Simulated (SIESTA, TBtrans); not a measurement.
# Transport through 5 atomic layers of GaAs(001), As-terminated, between Fe(100) leads (relaxed at zero bias, lead layers held), part 2 of 4

A study of how the conductance of 5 atomic layers of GaAs(001), As-terminated, between Fe(100) leads (relaxed at zero bias, lead layers held) changes with the level of theory. The current runs along the third cell vector; the first and last atoms are layers of the leads.

SIESTA 5.4.2 and TBtrans 5.4.2; PBE, numerical atomic orbitals (DZP), PseudoDojo norm-conserving files converted to PSML; other levels are named step by step (the session's first sound run).

So far. Step 2 (Relaxing the channel): The path lists 9 of the run's 10 geometries; the energy of the last one is missing from the table. From the first geometry to the last the energy changes by -0.292 eV.

## (3) Bulk run of the lead

This step: PBE, numerical atomic orbitals (DZP), PseudoDojo norm-conserving files converted to PSML; periodic bulk run (SIESTA 5.4.2).

System of this step: principal layer of the lead. The cell holds 12 atoms: 12 Fe. Its edges and angles: a = 4.002 Å, b = 4.002 Å, c = 8.490 Å, α = 90.0°, β = 90.0°, γ = 90.0°. The structure's axis is c.

First the electrode alone: a periodic run of one principal layer, saved for the self-energies. Its Fermi level is the reference for all that follows.

ELEC.fdf

```
SystemLabel ELEC
NumberOfAtoms 12
NumberOfSpecies 3
%block ChemicalSpeciesLabel
  1 26 Fe
  2 33 As
  3 31 Ga
%endblock ChemicalSpeciesLabel
LatticeConstant 1.0 Ang
%block LatticeVectors
  4.002224 0.000000 0.000000
  0.000000 4.002224 0.000000
  0.000000 0.000000 8.490000
%endblock LatticeVectors
AtomicCoordinatesFormat Ang
%block AtomicCoordinatesAndAtomicSpecies
  0.000000 0.000000 0.707500 1
  2.001112 2.001112 0.707500 1
  2.001112 0.000000 2.122500 1
  0.000000 2.001112 2.122500 1
  0.000000 0.000000 3.537500 1
  2.001112 2.001112 3.537500 1
  2.001112 0.000000 4.952500 1
  0.000000 2.001112 4.952500 1
  0.000000 0.000000 6.367500 1
  2.001112 2.001112 6.367500 1
  2.001112 0.000000 7.782500 1
  0.000000 2.001112 7.782500 1
%endblock AtomicCoordinatesAndAtomicSpecies
%block DM.InitSpin
  1 2.50
  2 2.50
  3 2.50
  4 2.50
  5 2.50
  6 2.50
  7 2.50
  8 2.50
  9 2.50
  10 2.50
  11 2.50
  12 2.50
%endblock DM.InitSpin
XC.Functional GGA
XC.Authors PBE
PAO.BasisSize DZP
PAO.EnergyShift 0.01 Ry
PAO.SplitNorm 0.15
Mesh.Cutoff 300 Ry
ElectronicTemperature 300 K
Spin polarized
MaxSCFIterations 200
SCF.MustConverge true
SCF.DM.Tolerance 0.0001
SCF.H.Tolerance 0.001 eV
SCF.Mixer.Method Pulay
SCF.Mixer.Weight 0.05
SCF.Mixer.History 10
WriteMullikenPop 1
%block kgrid.MonkhorstPack
  6 0 0 0.0
  0 6 0 0.0
  0 0 12 0.0
%endblock kgrid.MonkhorstPack
Diag.ParallelOverK true
TS.HS.Save true
TS.DE.Save true
```

On the command line:

```
$ OMP_NUM_THREADS=1 mpirun -n 4 siesta ELEC.fdf > periodic.lead.out
```

Log:

```text
[set-up: chosen lines alone; mixer, timer, moment and ruler lines and repeats of a warning are left out throughout]
                           *  WELCOME TO SIESTA  *
reinit: Reading from file ELEC.fdf
reinit: System Label: ELEC
Semicore shell(s) with  8 electrons included in the valence for Fe
Semicore shell(s) with 10 electrons included in the valence for As
Semicore shell(s) with 10 electrons included in the valence for Ga
%block PAO.Basis                 # Define Basis set
# WARNING: This information might be incomplete!
Fe                    5                    # Species label, number of l-shells
 n=3   0   1                         # n, l, Nzeta
   2.379
   1.000
 n=4   0   2                         # n, l, Nzeta
   6.575      4.796
   1.000      1.000
 n=3   1   1                         # n, l, Nzeta
   2.635
   1.000
 n=4   1   1                         # n, l, Nzeta
   6.575
   1.000
 n=3   2   2                         # n, l, Nzeta
   4.098      2.575
   1.000      1.000
As                    4                    # Species label, number of l-shells
 n=4   0   2                         # n, l, Nzeta
   4.878      3.442
   1.000      1.000
 n=4   1   2                         # n, l, Nzeta
   6.330      4.543
   1.000      1.000
 n=3   2   1                         # n, l, Nzeta
   2.547
   1.000
 n=4   2   1                         # n, l, Nzeta
   6.330
   1.000
Ga                    4                    # Species label, number of l-shells
 n=4   0   2                         # n, l, Nzeta
   5.761      4.135
   1.000      1.000
 n=4   1   2                         # n, l, Nzeta
   7.969      5.866
   1.000      1.000
 n=3   2   1                         # n, l, Nzeta
   3.094
   1.000
 n=4   2   1                         # n, l, Nzeta
   7.969
   1.000
%endblock PAO.Basis
siesta: System type = bulk
initatomlists: Number of atoms, orbitals, and projectors:     12   228   216
redata: Spin configuration                          = collinear
redata: Mesh Cutoff                                 =   300.0000 Ry
redata: Max. number of SCF Iter                     =      200
Total number of electrons:   192.000000
siesta: k-grid: Number of k-points = 240
Attempting to read DM from file... Failed...
InitMesh: MESH = 48 x 48 x 90 = 207360
InitMesh: Mesh cutoff (required, used) =   300.000   310.579 Ry
[...]
iscf     Eharris(eV)        E_KS(eV)     FreeEng(eV)     dDmax    Ef(eV) dHmax(eV)
   scf:    1   -40762.544081   -40880.024378   -40880.044632  0.476483 -2.216763 11.382260
   scf:    2   -40898.019531   -40889.247232   -40889.270209  0.043754 -2.578233  9.795123
   scf:    3   -40921.510044   -40915.604597   -40915.634112  0.238028 -4.828814  0.719027
   scf:    4   -40915.301884   -40915.642905   -40915.673283  0.023553 -4.565821  0.839085
   scf:    5   -40916.151918   -40915.890375   -40915.919462  0.038022 -4.657958  0.258410
   scf:    6   -40915.930461   -40915.914715   -40915.943966  0.004598 -4.704179  0.086423
   scf:    7   -40915.912724   -40915.917021   -40915.946484  0.008987 -4.748558  0.094943
   scf:    8   -40915.920448   -40915.919675   -40915.948928  0.001899 -4.727437  0.006093
   scf:    9   -40915.919744   -40915.919717   -40915.948949  0.000374 -4.728398  0.003354
   scf:   10   -40915.919711   -40915.919714   -40915.948948  0.000023 -4.728473  0.003535
   scf:   11   -40915.919717   -40915.919715   -40915.948949  0.000012 -4.728468  0.003492
   scf:   12   -40915.919753   -40915.919735   -40915.948951  0.000126 -4.727093  0.000810
mix: Pulay -- inversion failed, > SVD [rank/size] 7 / 9
   scf:   13   -40915.919733   -40915.919734   -40915.948951  0.000009 -4.727110  0.000733
SCF Convergence by DM+H criterion
max |DM_out - DM_in|         :     0.0000090428
max |H_out - H_in|      (eV) :     0.0007326963
SCF cycle converged after 13 iterations
[...]
siesta: E_KS(eV) =           -40915.9197
[...]
Max    0.000000    constrained
[...]
siesta: Final energy (eV):
siesta:  Band Struct. =   -6998.887456
siesta:       Kinetic =   18810.430183
siesta:       Hartree =    9997.167216
siesta:         Edftu =       0.000000
siesta:       Eso     =       0.000000
siesta:    Ext. field =       0.000000
siesta:         Exch. =   -5493.551747
siesta:         Corr. =    -315.207046
siesta:     Bulk bias =       0.000000
siesta:   Exch.-corr. =   -5808.758793
siesta:  Ion-electron =  -39971.668689
siesta:       Ion-ion =  -23943.089651
siesta:       Ekinion =       0.000000
siesta: D3 dispersion =       0.000000
siesta:         Total =  -40915.919734
siesta:         Fermi =      -4.727110
[...]
WARNING: BASIS_ENTHALPY and BASIS_HARRIS_ENTHALPY files are deprecated. They will be removed in future releases.
[...]
Mulliken Atomic Populations:
Atom #   charge [q] valence [e]      Sz [e]  Species
     1     0.000000   16.000000    2.223468  Fe
     2     0.000000   16.000000    2.223468  Fe
     3     0.000000   16.000000    2.223468  Fe
     4    -0.000000   16.000000    2.223468  Fe
     5     0.000000   16.000000    2.223468  Fe
     6    -0.000000   16.000000    2.223468  Fe
     7     0.000000   16.000000    2.223468  Fe
     8    -0.000000   16.000000    2.223468  Fe
     9     0.000000   16.000000    2.223468  Fe
    10    -0.000000   16.000000    2.223468  Fe
    11    -0.000000   16.000000    2.223468  Fe
    12    -0.000000   16.000000    2.223468  Fe
-------------------------------------------
 Total    -0.000000               26.681613
[...]
Job completed
Job completed
```

The job ended after 82 s (4 MPI ranks of Arm Neoverse V2, shared host; peak memory 0.96 GiB).

Numbers from this step:

- free energy: -40915.9490 eV
- Fermi energy: -4.727 eV
- orbitals: 228
- largest coupling past the next principal layer: 0 eV

Mulliken moment by atom:

```
atom  Mulliken moment (μB)
 Fe1                  2.22
 Fe2                  2.22
 Fe3                  2.22
 Fe4                  2.22
 Fe5                  2.22
 Fe6                  2.22
 Fe7                  2.22
 Fe8                  2.22
 Fe9                  2.22
Fe10                  2.22
Fe11                  2.22
Fe12                  2.22
```

SIESTA lists orbital radii in bohr. The longest on the lead's atoms, 6.58 bohr, is 3.48 Å, so two such orbitals overlap up to 6.96 Å; the nearest atoms of layers two apart are 10.11 Å apart. The projectors of the pseudopotentials let the Hamiltonian reach a little farther than the overlap.

A principal layer may touch only the next one. The stored Hamiltonian has no element past the next layer.

## (4) The junction at zero bias, case PBE, DZP, periodic

This step: PBE, numerical atomic orbitals (DZP), PseudoDojo norm-conserving files converted to PSML; periodic run of the junction (SIESTA 5.4.2).

System of this step: 5 atomic layers of GaAs(001), As-terminated, between Fe(100) leads as built, then relaxed. The cell holds 39 atoms: 34 Fe, 3 As and 2 Ga. Its edges and angles: a = 4.002 Å, b = 4.002 Å, c = 31.760 Å, α = 90.0°, β = 90.0°, γ = 90.0°. Regions: left electrode layer, 12 atoms (12 Fe); scattering region, 15 atoms (10 Fe, 3 As and 2 Ga); right electrode layer, 12 atoms (12 Fe). The structure's axis is c.

The junction runs as a periodic cell, and its Hamiltonian is saved for the transmission.

DEV.fdf

```
SystemLabel DEV
NumberOfAtoms 39
NumberOfSpecies 3
%block ChemicalSpeciesLabel
  1 26 Fe
  2 33 As
  3 31 Ga
%endblock ChemicalSpeciesLabel
LatticeConstant 1.0 Ang
%block LatticeVectors
  4.002224 0.000000 0.000000
  0.000000 4.002224 0.000000
  0.000000 0.000000 31.759556
%endblock LatticeVectors
AtomicCoordinatesFormat Ang
%block AtomicCoordinatesAndAtomicSpecies
  0.000000 0.000000 0.707500 1
  2.001112 2.001112 0.707500 1
  2.001112 0.000000 2.122500 1
  0.000000 2.001112 2.122500 1
  0.000000 0.000000 3.537500 1
  2.001112 2.001112 3.537500 1
  2.001112 0.000000 4.952500 1
  0.000000 2.001112 4.952500 1
  0.000000 0.000000 6.367500 1
  2.001112 2.001112 6.367500 1
  2.001112 0.000000 7.782500 1
  0.000000 2.001112 7.782500 1
  -0.000000 0.000000 9.184035 1
  2.001112 2.001112 9.187762 1
  2.001112 0.000000 10.577801 1
  -0.000000 2.001112 10.634168 1
  0.000000 0.000000 12.048653 2
  2.001112 0.000000 13.711033 3
  2.001112 2.001112 15.173393 2
  0.000000 2.001112 16.635360 3
  0.000000 -0.000000 18.298265 2
  2.001112 -0.000000 19.717200 1
  -0.000000 2.001112 19.767394 1
  0.000000 0.000000 21.163914 1
  2.001112 2.001112 21.158479 1
  2.001112 0.000000 22.570352 1
  0.000000 2.001112 22.574484 1
  0.000000 0.000000 23.977056 1
  2.001112 2.001112 23.977056 1
  2.001112 0.000000 25.392056 1
  0.000000 2.001112 25.392056 1
  0.000000 0.000000 26.807056 1
  2.001112 2.001112 26.807056 1
  2.001112 0.000000 28.222056 1
  0.000000 2.001112 28.222056 1
  0.000000 0.000000 29.637056 1
  2.001112 2.001112 29.637056 1
  2.001112 0.000000 31.052056 1
  0.000000 2.001112 31.052056 1
%endblock AtomicCoordinatesAndAtomicSpecies
%block DM.InitSpin
  1 2.50
  2 2.50
  3 2.50
  4 2.50
  5 2.50
  6 2.50
  7 2.50
  8 2.50
  9 2.50
  10 2.50
  11 2.50
  12 2.50
  13 2.50
  14 2.50
  15 2.50
  16 2.50
  22 2.50
  23 2.50
  24 2.50
  25 2.50
  26 2.50
  27 2.50
  28 2.50
  29 2.50
  30 2.50
  31 2.50
  32 2.50
  33 2.50
  34 2.50
  35 2.50
  36 2.50
  37 2.50
  38 2.50
  39 2.50
%endblock DM.InitSpin
XC.Functional GGA
XC.Authors PBE
PAO.BasisSize DZP
PAO.EnergyShift 0.01 Ry
PAO.SplitNorm 0.15
Mesh.Cutoff 300 Ry
ElectronicTemperature 300 K
Spin polarized
MaxSCFIterations 200
SCF.MustConverge true
SCF.DM.Tolerance 0.0001
SCF.H.Tolerance 0.001 eV
SCF.Mixer.Method Pulay
SCF.Mixer.Weight 0.05
SCF.Mixer.History 10
WriteMullikenPop 1
%block kgrid.MonkhorstPack
  6 0 0 0.0
  0 6 0 0.0
  0 0 2 0.0
%endblock kgrid.MonkhorstPack
%block TS.Elecs
  Left
  Right
%endblock TS.Elecs
%block TS.Elec.Left
  HS ELEC.TSHS
  DM-init bulk
  chemical-potential Left
  semi-inf-direction -A3
  electrode-position 1
  bulk true
  Eta 0.0001 eV
  Out-of-core true
  tbt.Out-of-core false
%endblock TS.Elec.Left
%block TS.Elec.Right
  HS ELEC.TSHS
  DM-init bulk
  chemical-potential Right
  semi-inf-direction +A3
  electrode-position end -1
  bulk true
  Eta 0.0001 eV
  Out-of-core true
  tbt.Out-of-core false
%endblock TS.Elec.Right
%block TS.ChemPots
  Left
  Right
%endblock TS.ChemPots
%block TS.ChemPot.Left
  mu V/2
  contour.eq
    begin
      C-Left
      T-Left
    end
%endblock TS.ChemPot.Left
%block TS.Contour.C-Left
  part circle
  from -110.0 eV + V/2 to -10 kT + V/2
  points 40
  method g-legendre
%endblock TS.Contour.C-Left
%block TS.Contour.T-Left
  part tail
  from prev to inf
  points 10
  method g-fermi
%endblock TS.Contour.T-Left
%block TS.ChemPot.Right
  mu -V/2
  contour.eq
    begin
      C-Right
      T-Right
    end
%endblock TS.ChemPot.Right
%block TS.Contour.C-Right
  part circle
  from -110.0 eV - V/2 to -10 kT - V/2
  points 40
  method g-legendre
%endblock TS.Contour.C-Right
%block TS.Contour.T-Right
  part tail
  from prev to inf
  points 10
  method g-fermi
%endblock TS.Contour.T-Right
TS.Elecs.Neglect.Principal true
TS.Contours.Eq.Pole 2.5 eV
%block TS.Contours.nEq
  neq
%endblock TS.Contours.nEq
%block TS.Contour.nEq.neq
  part line
  from -|V|/2 - 5 kT to |V|/2 + 5 kT
  delta 0.02 eV
  method mid-rule
%endblock TS.Contour.nEq.neq
Diag.ParallelOverK true
SaveElectrostaticPotential true
DM.UseSaveDM true
SolutionMethod diagon
TS.HS.Save true
```

On the command line:

```
$ OMP_NUM_THREADS=1 mpirun -n 4 siesta DEV.fdf > periodic.scf0.out
```

Log:

```text
[set-up: chosen lines alone; mixer, timer, moment and ruler lines and repeats of a warning are left out throughout]
                           *  WELCOME TO SIESTA  *
reinit: Reading from file DEV.fdf
reinit: System Label: DEV
Semicore shell(s) with  8 electrons included in the valence for Fe
Semicore shell(s) with 10 electrons included in the valence for As
Semicore shell(s) with 10 electrons included in the valence for Ga
# WARNING: This information might be incomplete!
siesta: System type = bulk
initatomlists: Number of atoms, orbitals, and projectors:     39   736   702
redata: Spin configuration                          = collinear
redata: Mesh Cutoff                                 =   300.0000 Ry
redata: Max. number of SCF Iter                     =      200
Total number of electrons:   615.000000
siesta: k-grid: Number of k-points = 46
Attempting to read DM from file... Failed...
InitMesh: MESH = 48 x 48 x 360 = 829440
InitMesh: Mesh cutoff (required, used) =   300.000   355.106 Ry
[...]
iscf     Eharris(eV)        E_KS(eV)     FreeEng(eV)     dDmax    Ef(eV) dHmax(eV)
   scf:    1  -128232.563966  -128613.110023  -128613.189088  0.490243 -2.235769 26.560709
   scf:    2  -126733.691410  -128043.640386  -128043.721828  0.292719 -2.762538146.645636
   scf:    3  -127496.924062  -128491.022622  -128491.101033  0.330425 -2.755238 97.554696
   scf:    4  -128673.368537  -128653.578968  -128653.655239  0.082088 -2.926122 29.843343
   scf:    5  -128676.876541  -128689.410498  -128689.496596  0.155751 -3.147800 24.956843
   scf:    6  -128678.088737  -128693.407402  -128693.494658  0.065952 -3.175309 22.437054
   scf:    7  -128720.867454  -128714.965237  -128715.060133  0.093976 -3.701485 23.867515
   scf:    8  -128723.273206  -128730.778182  -128730.867020  0.097709 -4.217023 20.432280
   scf:    9  -128740.991021  -128740.866982  -128740.960458  0.075184 -4.348254  3.741168
   scf:   10  -128741.894981  -128741.669428  -128741.763607  0.016888 -4.352759  2.986251
   scf:   11  -128741.873548  -128741.792861  -128741.886910  0.006351 -4.354166  2.394698
   scf:   12  -128741.879492  -128741.853017  -128741.946868  0.003866 -4.360878  1.901981
   scf:   13  -128742.140542  -128742.022851  -128742.115548  0.009912 -4.373245  0.580282
   scf:   14  -128742.114014  -128742.071629  -128742.163578  0.004136 -4.375147  0.404653
   scf:   15  -128742.126181  -128742.099770  -128742.191298  0.003065 -4.379091  0.535180
   scf:   16  -128742.165445  -128742.132933  -128742.223899  0.002775 -4.382296  0.331791
   scf:   17  -128742.152155  -128742.143995  -128742.234758  0.001797 -4.384584  0.383431
   scf:   18  -128742.304146  -128742.222622  -128742.311896  0.009801 -4.392372  0.225889
   scf:   19  -128742.247875  -128742.237223  -128742.326110  0.003049 -4.388591  0.278950
   scf:   20  -128742.263512  -128742.251503  -128742.340121  0.003540 -4.383234  0.128840
   scf:   21  -128742.254597  -128742.253647  -128742.342193  0.000904 -4.382950  0.195207
   scf:   22  -128742.255193  -128742.254745  -128742.343241  0.000537 -4.382183  0.098356
   scf:   23  -128742.259237  -128742.257165  -128742.345603  0.001169 -4.380730  0.101716
   scf:   24  -128742.258242  -128742.257773  -128742.346194  0.000378 -4.380703  0.084563
   scf:   25  -128742.267981  -128742.262654  -128742.350899  0.002941 -4.380060  0.078666
   scf:   26  -128742.264949  -128742.263800  -128742.351980  0.001314 -4.379305  0.054183
   scf:   27  -128742.264722  -128742.264260  -128742.352410  0.000734 -4.379543  0.031148
   scf:   28  -128742.264890  -128742.264564  -128742.352705  0.000879 -4.379098  0.036078
   scf:   29  -128742.264604  -128742.264608  -128742.352783  0.000495 -4.378748  0.038783
   scf:   30  -128742.264662  -128742.264644  -128742.352812  0.000248 -4.378621  0.016131
   scf:   31  -128742.264681  -128742.264663  -128742.352845  0.000141 -4.378593  0.015603
   scf:   32  -128742.264704  -128742.264684  -128742.352906  0.000341 -4.378239  0.017820
   scf:   33  -128742.264705  -128742.264694  -128742.352974  0.000493 -4.377962  0.015419
   scf:   34  -128742.264698  -128742.264696  -128742.353005  0.000243 -4.377811  0.014951
   scf:   35  -128742.264695  -128742.264695  -128742.353007  0.000107 -4.377750  0.013700
   scf:   36  -128742.264692  -128742.264694  -128742.353016  0.000051 -4.377758  0.012235
   scf:   37  -128742.264693  -128742.264693  -128742.353012  0.000067 -4.377759  0.012813
   scf:   38  -128742.264692  -128742.264693  -128742.353014  0.000023 -4.377741  0.012650
   scf:   39  -128742.264639  -128742.264661  -128742.353093  0.000560 -4.377314  0.008184
   scf:   40  -128742.264565  -128742.264608  -128742.353130  0.000575 -4.377080  0.002985
   scf:   41  -128742.264571  -128742.264590  -128742.353139  0.000196 -4.377133  0.004285
   scf:   42  -128742.264566  -128742.264578  -128742.353144  0.000092 -4.377153  0.002562
   scf:   43  -128742.264562  -128742.264570  -128742.353146  0.000103 -4.377187  0.002154
   scf:   44  -128742.264552  -128742.264561  -128742.353148  0.000066 -4.377169  0.002081
   scf:   45  -128742.264525  -128742.264543  -128742.353152  0.000143 -4.377080  0.001576
   scf:   46  -128742.264486  -128742.264514  -128742.353156  0.000206 -4.376976  0.001479
   scf:   47  -128742.264519  -128742.264516  -128742.353156  0.000043 -4.376996  0.001195
   scf:   48  -128742.264493  -128742.264505  -128742.353157  0.000089 -4.376945  0.000943
SCF Convergence by DM+H criterion
max |DM_out - DM_in|         :     0.0000886362
max |H_out - H_in|      (eV) :     0.0009430209
SCF cycle converged after 48 iterations
[...]
siesta: E_KS(eV) =          -128742.2645
[...]
Max    0.355018    constrained
[...]
[... cut ...]
[...]
siesta: Final energy (eV):
siesta:  Band Struct. =  -21470.250638
siesta:       Kinetic =   62977.737566
siesta:       Hartree =  125354.511255
siesta:         Edftu =       0.000000
siesta:       Eso     =       0.000000
siesta:    Ext. field =       0.000000
siesta:         Exch. =  -18490.951822
siesta:         Corr. =   -1051.201743
siesta:     Bulk bias =       0.000000
siesta:   Exch.-corr. =  -19542.153565
siesta:  Ion-electron = -316583.114582
siesta:       Ion-ion =   19050.754822
siesta:       Ekinion =       0.000000
siesta: D3 dispersion =       0.000000
siesta:         Total = -128742.264505
siesta:         Fermi =      -4.376945
[...]
WARNING: BASIS_ENTHALPY and BASIS_HARRIS_ENTHALPY files are deprecated. They will be removed in future releases.
[...]
Job completed
Job completed
```

It took 26 min on 4 MPI ranks; peak memory 1.8 GiB.

This step gave:

| Quantity | Value |
| --- | --- |
| free energy | -128742.3532 eV |
| Fermi energy | -4.377 eV |
| orbitals | 736 |

Mulliken moment by element, in μB:

```
element  atoms   mean  spread (r.m.s.)  least  largest
     Fe     34   2.28             0.10   2.19     2.52
     As      3  -0.07             0.06  -0.12     0.01
     Ga      2  -0.03             0.00  -0.03    -0.03
```

The atoms farthest from the mean of their element:

| atom | x, y, z (Å) | Mulliken moment (μB) |
| --- | --- | --- |
| Fe23 | 0.00, 2.00, 19.77 | 2.52 |
| Fe15 | 2.00, 0.00, 10.58 | 2.52 |
| Fe16 | 0.00, 2.00, 10.63 | 2.50 |
| Fe22 | 2.00, 0.00, 19.72 | 2.50 |
| Fe25 | 2.00, 2.00, 21.16 | 2.38 |
| Fe14 | 2.00, 2.00, 9.19 | 2.37 |
| As19 | 2.00, 2.00, 15.17 | 0.01 |
| Fe2 | 2.00, 2.00, 0.71 | 2.19 |

This run is periodic; the leads' self-energies come in only at the next step. The largest force on an atom between the electrode layers is 0.36 eV/Å.

(Continued in part 3 of 4.)

[Logs are printed without paths, hosts, clocks, repeated set-up lines and the standing remarks that a program may print on its own settings, such as how far it seeks lower states.]

[Hosts, paths, dates, database ids (printed as entryN), source tags and the programs' standing remarks are cut or masked in the printed files.]

[The hand estimate by Mott's formula is printed only where it lies within 25 % of the full integral.]
